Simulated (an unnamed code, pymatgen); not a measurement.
## Powder indexing, worked

A single-phase powder gives the lines below with neutrons of λ = 1.909 Å. Its formula is LaTlSeO.

The pattern is calculated, not measured: kinematic powder neutron diffraction, constant wavelength, bound coherent scattering lengths of natural elements, Lorentz factor 1/(sin² θ cos θ), nuclear scattering alone (pymatgen; no thermal factor). Listed are lines of intensity 1 or more between 10° and 80°.

| 2θ (°) | I |
| --- | --- |
| 10.338 | 6.4 |
| 20.762 | 17.3 |
| 27.768 | 4.2 |
| 31.363 | 1.6 |
| 33.266 | 34.9 |
| 38.195 | 21.4 |
| 40.978 | 57.7 |
| 42.248 | 12.7 |
| 42.506 | 100.0 |
| 52.822 | 78.2 |
| 53.549 | 9.2 |
| 53.980 | 1.1 |
| 57.153 | 31.3 |
| 57.360 | 10.9 |
| 60.317 | 9.8 |
| 60.716 | 2.1 |
| 62.730 | 2.0 |
| 63.868 | 23.1 |
| 66.654 | 9.6 |
| 68.945 | 50.1 |
| 69.846 | 22.9 |
| 77.426 | 66.4 |
| 77.960 | 45.1 |
| 78.555 | 21.4 |

Q: What are the crystal system, the lattice parameters and the possible space groups?

The lines index on tetragonal axes, where 1/d² = (h² + k²)/a² + l²/c². Least squares over the listed lines gives 1/a² = 0.054291 and 1/c² = 0.008910 Å⁻².

| 2θ (°) | 1/d² obs | hkl | 1/d² calc |
| --- | --- | --- | --- |
| 10.338 | 0.00891 | 001 | 0.00891 |
| 20.762 | 0.03564 | 002 | 0.03564 |
| 27.768 | 0.06320 | 101 | 0.06320 |
| 31.363 | 0.08019 | 003 | 0.08019 |
| 33.266 | 0.08993 | 102 | 0.08993 |
| 38.195 | 0.11749 | 111 | 0.11749 |
| 40.978 | 0.13448 | 103 | 0.13448 |
| 42.248 | 0.14256 | 004 | 0.14256 |
| 42.506 | 0.14422 | 112 | 0.14422 |
| 52.822 | 0.21717 | 200 | 0.21716 |
| 53.549 | 0.22274 | 005 | 0.22274 |
| 53.980 | 0.22607 | 201 | 0.22607 |
| 57.153 | 0.25113 | 114 | 0.25114 |
| 57.360 | 0.25280 | 202 | 0.25280 |

(The table shows the first 14 lines; the rest index alike.) Cell: a = 4.2918 Å, c = 10.5942 Å; volume 195.1 Å³.

In the true structure no condition holds for general hkl: the lattice is primitive. Further conditions: hk0: h+k=2n (conditions on zones mark glide planes, those on rows screw axes). Absences alone leave P4/n and P4/nmm; intensities must choose among them.

In the model, 2 formula units of LaTlSeO fill the cell, 24.4 Å³ a site, density 7.46 g/cm³.

The pattern was computed from this structure, LaTlSeO, P4/nmm (no. 129, origin choice 1):

| site | atom | x | y | z |
| --- | --- | --- | --- | --- |
| 2b | Tl | 1/2 | 1/2 | 1/2 |
| 2c | La | 1/2 | 0 | 0.1064 |
| 2c | Se | 0 | 1/2 | 0.2668 |
| 2a | O | 0 | 0 | 0 |

A made-up structure: cell and coordinates come from a PBE relaxation of a made-up starting structure.

What the underlying runs cost (LaTlSeO), all on 4 threads of AMD EPYC 7B13 (Zen 3), shared host:

| program | run | level | atoms | k-mesh | cutoff | wall time |
| --- | --- | --- | --- | --- | --- | --- |
| pymatgen | neutron powder pattern | – | – | – | – | 1.8 s |
| unnamed code | cell relaxation | PBE | 8 | 6×6×3 | 420 eV | 25 s |

[A formula made up here can match a known compound.]
